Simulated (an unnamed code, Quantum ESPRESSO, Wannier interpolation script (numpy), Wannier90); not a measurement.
# 1T FeS2 monolayer: Hall conductivities by two programs, part 3 of 3

Aim: run one cell of 1T FeS2 monolayer through two programs and see how far the Hall conductivities agree.

unnamed code, and Quantum ESPRESSO with Wannier90; PBE, plane waves, spinors with spin–orbit coupling; Wannier interpolation.

So far. Step 7 (Berry-phase sums): On the meshes from coarse to fine the spin Hall component z:xy at 100 K reads 0.221, 0.219 and 0.221 (hbar/e) e²/h. The last step changes it by under 1 %, so at the Fermi energy the sum has settled for this model. Step 8 (The state with spin–orbit coupling, Quantum ESPRESSO): The run ends ferromagnetic, in the typed pattern.

## Step 12: Interpolation on dense meshes

Level of this step: Wannier interpolation of PBE plane-wave DFT on spinors with spin-orbit coupling, PseudoDojo norm-conserving fully relativistic potentials; rigid bands, intrinsic parts; majority spin along the axis (Wannier interpolation script (numpy)).

The same sums are made on Wannier90's model.

A script takes Wannier90's subspace and gauge as they are, with no iterations of its own, and reads the exact spin matrices. Pairs of states closer than 0.02 eV are damped in the spin and orbital sums (the key broadening serves the optics alone). Meshes are rounded to multiples of the Wannier mesh, and the results are averaged over the point group, which imposes its zeros and equalities. The cell holds 15.7 Å along the normal, vacuum included. Logs give S/cm of that cell; tables and results give the sheet's conductance, and components with a current or field along the normal have no meaning. The axis is that of the majority spin, which the programs print as a positive magnetization.

berry.in

```
seed = w
model = wannier90
reduce_mesh = true
fermi_energy = -0.23740
temperature = 100
threads = 4
electrons = 20
moments = -0.000 -0.000 1.664  0.000 -0.000 0.032  0.000 -0.000 0.032
meshes = 60 60 1  125 125 1  190 190 1
outer_window = -15.41 22.44
frozen_window = -15.41 2.76
broadening = 0.1
plane = -0.5 -0.5 -0.0  1 0 0  0 1 0
plane_points = 61
node_window = 0.2
node_mesh = 14
```

On the command line:

```sh
$ python berry.py berry.in
```

What it wrote:

```text
Wannier interpolation of Berry-phase quantities

 bands 94, functions 28, k-points 25 (5 5 1), neighbours 8
 states in the outer window: 76 to 93; frozen: 26 to 26
 subspace: Omega_I = 24.4043 A^2 [...]; least singular value of the projections 3.80e-01; [...]; share on the trial orbitals 0.9748
 total spread 28.9486 A^2
   n      centre (A)                     spread (A^2)
   1    0.0000    0.0000    7.8700     2.1867
   2    0.0000    0.0000    7.8700     2.2625
   3    0.0000    0.0000    7.8700     0.5873
   4    0.0000    0.0000    7.8700     0.7061
   5    0.0000    0.0000    7.8700     0.6029
   6    0.0000    0.0000    7.8700     0.6833
[...]
sums are averaged over 12 operations of the point group (6 with time reversal)
 Fermi level of the model for 20 electrons at 100 K: -0.2254 eV (+12 meV from the typed one)
 model ready after 1 s

 anomalous Hall conductivity at the Fermi level (S/cm)
   mesh            T = 0: yz          zx          xy    |  T: yz          zx          xy       seconds   points summed
   60   60    1          0.0         0.0      -100.7  |         0.0         0.0      -102.3       1.2      3600
  125  125    1          0.0         0.0       -99.2  |         0.0         0.0      -100.2       0.6      1625
  190  190    1          0.0         0.0       -98.5  |         0.0         0.0      -100.1       1.1      3500
 mesh 60 60 1: spin Hall z:xy x:yz y:zx      52.0      -3.7      -2.1; orbital    -575.3    -113.9    1005.6; Nernst   0.000   0.000   0.168
 mesh 125 125 1: spin Hall z:xy x:yz y:zx      51.1      -3.7      -2.1; orbital    -578.0    -114.0    1004.6; Nernst   0.000   0.000   0.142
 mesh 190 190 1: spin Hall z:xy x:yz y:zx      51.1      -3.7      -2.1; orbital    -577.9    -114.0    1004.4; Nernst   0.000   0.000   0.152
 largest part removed by the averaging on the shifted mesh 60 60 1 (noise of model and mesh): ahc 0, shc 0, ohc 16

 at the Fermi level, T = 100 K: states below 20.000, density of states 1.819 /eV a cell
 anomalous Nernst conductivity yz zx xy (A/(m K)):     0.000     0.000     0.152
 plasma energies xx yy zz (eV):    0.941    0.941    0.000
 spin moment of the model (muB):    0.000    0.000    1.867
 orbital moment about the atoms (muB):   0.0000   0.0000   0.0462
 spin Hall conductivity ((hbar/e) S/cm); rows current, columns field
   x       -16.8        0.0        0.0
             0.0       16.8       -3.7
             0.0        2.1        0.0
   y         0.0       16.8        3.7
            16.8        0.0        0.0
            -2.1        0.0        0.0
   z         0.0       51.1        0.0
           -51.1        0.0        0.0
             0.0        0.0        0.0
 orbital (atom-centred) Hall conductivity ((hbar/e) S/cm); rows current, columns field
   x       190.0        0.0        0.0
             0.0     -190.0     -114.0
             0.0    -1004.4        0.0
   y         0.0     -190.0      114.0
          -190.0        0.0        0.0
          1004.4        0.0        0.0
   z         0.0     -577.9        0.0
           577.9        0.0        0.0
             0.0        0.0        0.0
[...]
curvature map on 61 x 61 points: largest |Omega| x y z (A^2)        0.1        0.2       43.9

 touching points of neighbouring bands within 0.2 eV: 0 found (0 s; the search isn't exhaustive)
    k (fractional)              lower band  E-EF (eV)  Chern number

 done after 6 s
```

It took 6 s on 4 threads of Arm Neoverse V2, shared host; peak memory 0.19 GiB.

The model follows the run's bands within 1.5 eV of the Fermi energy to 10 meV r.m.s. and 53 meV at worst, inside the 50 and 400 meV that were set as limits.

On the meshes from coarse to fine the Hall conductance at 100 K reads -0.416, -0.407 and -0.407 e²/h. The last step changes it by under 1 %, so at the Fermi energy the sum has settled for this model.

On the meshes from coarse to fine the spin Hall component z:xy at 100 K reads 0.211, 0.208 and 0.208 (hbar/e) e²/h. The last step changes it by under 1 %, so at the Fermi energy the sum has settled for this model.

## Step 13: The two chains compared

Potentials: norm-conserving in the unnamed code, norm-conserving in Quantum ESPRESSO (the same PseudoDojo files). Cutoffs 980 and 1047.6 eV, self-consistent meshes 8×8×1 and 8×8×1, smearing 0.05 and 0.05 eV.

```csv
quantity,unnamed code,Quantum ESPRESSO
"Hall conductivity, xy (e²/h)",-0.397,-0.407
"Nernst conductivity, xy (nA/K)",0.227,0.24
spin Hall conductivity ((hbar/e) e²/h),0.221,0.208
"miss along the path near the Fermi energy, r.m.s. (eV)",0.01696,0.0105
```

The runs together. Table of anomalous Hall conductivity by shift of the Fermi energy, zero at the neutral filling:

```csv
shift of the Fermi energy (eV),unnamed code (e²/h),Quantum ESPRESSO (e²/h)
-1.50,1.09,0.86
-1.35,0.57,0.588
-1.20,0.341,0.379
-1.05,0.256,0.296
-0.95,0.089,0.065
-0.80,0.018,-0.056
-0.65,-0.027,-0.017
-0.50,1.01,1.49
-0.35,-0.029,-0.045
-0.20,-0.16,-0.171
-0.05,-0.296,-0.302
0.00,-0.397,-0.407
0.05,-0.54,-0.556
0.20,0.087,0.132
0.35,-1.79,-1.97
0.50,0.134,0.709
0.65,0,0.002
0.80,0.002,0.023
0.95,0.011,0.007
1.05,-0.009,-0.002
1.20,0.041,0.223
1.35,0.01,-0.044
1.50,-0.412,-0.433
```

## Step 14: A check by hand

The log gives -100.1 S/cm for a cell 15.74 Å high. A sheet's conductance is that value times the height: -100.1 S/cm × 15.74×10⁻⁸ cm = -1.575×10⁻⁵ S. One quantum is e²/h = 3.874×10⁻⁵ S, so the sheet carries -0.407 e²/h, whatever the vacuum.

## Step 15: Summary of results

- Hall conductivity, xy, the unnamed code: -0.397 e²/h
- Hall conductivity, xy, Quantum ESPRESSO: -0.407 e²/h
- spin Hall conductivity, the unnamed code: 0.221 (hbar/e) e²/h
- spin Hall conductivity, Quantum ESPRESSO: 0.208 (hbar/e) e²/h

In words: The Hall conductivities, -0.397 and -0.407, differ by 2.5 % of the larger. The spin Hall conductivities, 0.221 and 0.208, differ by 5.9 % of the larger. A shift of the Fermi energy by ±0.1 eV moves the largest component of the unnamed-code model between -0.634 and -0.22 e²/h, so doping, disorder or another functional can change it much. Over the scan the two curves (xy) lie furthest apart at a shift of 1.45 eV (-1.88 against -1.00), which is 44 % of the larger curve's peak; it is a single point of the scan and may be an artefact of the mesh. Both models are summed by one script on like meshes, so this tests the states and the Wannier functions, not the sum. The spin operators differ too: projected for the unnamed code, exact for Quantum ESPRESSO. From the self-consistent run with spin–orbit coupling to the sums, without any relaxation, topology or separate path step (6.4 core-minutes on shared hosts), the first also minimised its own functions. The self-consistent runs give net moments of 1.82 and 1.82 μB a cell. In the results only the spin Hall component with the spin along the moments is given; where spin–orbit splittings are small, it also hangs on the damping of close pairs (0.02 eV here). Only the intrinsic part is computed; wherever there are carriers, scattering adds side-jump and skew parts of either sign. The typed magnetic state was kept; it was not shown to be the lowest, and a real sample may order otherwise.

[Logs and program files are shortened in this print: banners, set-up blocks, solver, clock and traceback lines can be left out without a mark of their own.]

[Logs are printed without paths, hosts, clocks, repeated set-up lines and the standing remarks that a program may print on its own settings, such as how far it seeks lower states.]

[Hosts, paths, dates, database ids (printed as entryN), source tags and the programs' standing remarks are cut or masked in the printed files.]

[Where a cell is said to come from a database of computed structures, the database is the Materials Project.]

[Lattice constants of own cells that a recipe calls measured were typed without a cited source.]

[This study's Quantum ESPRESSO runs used version 7.5.]
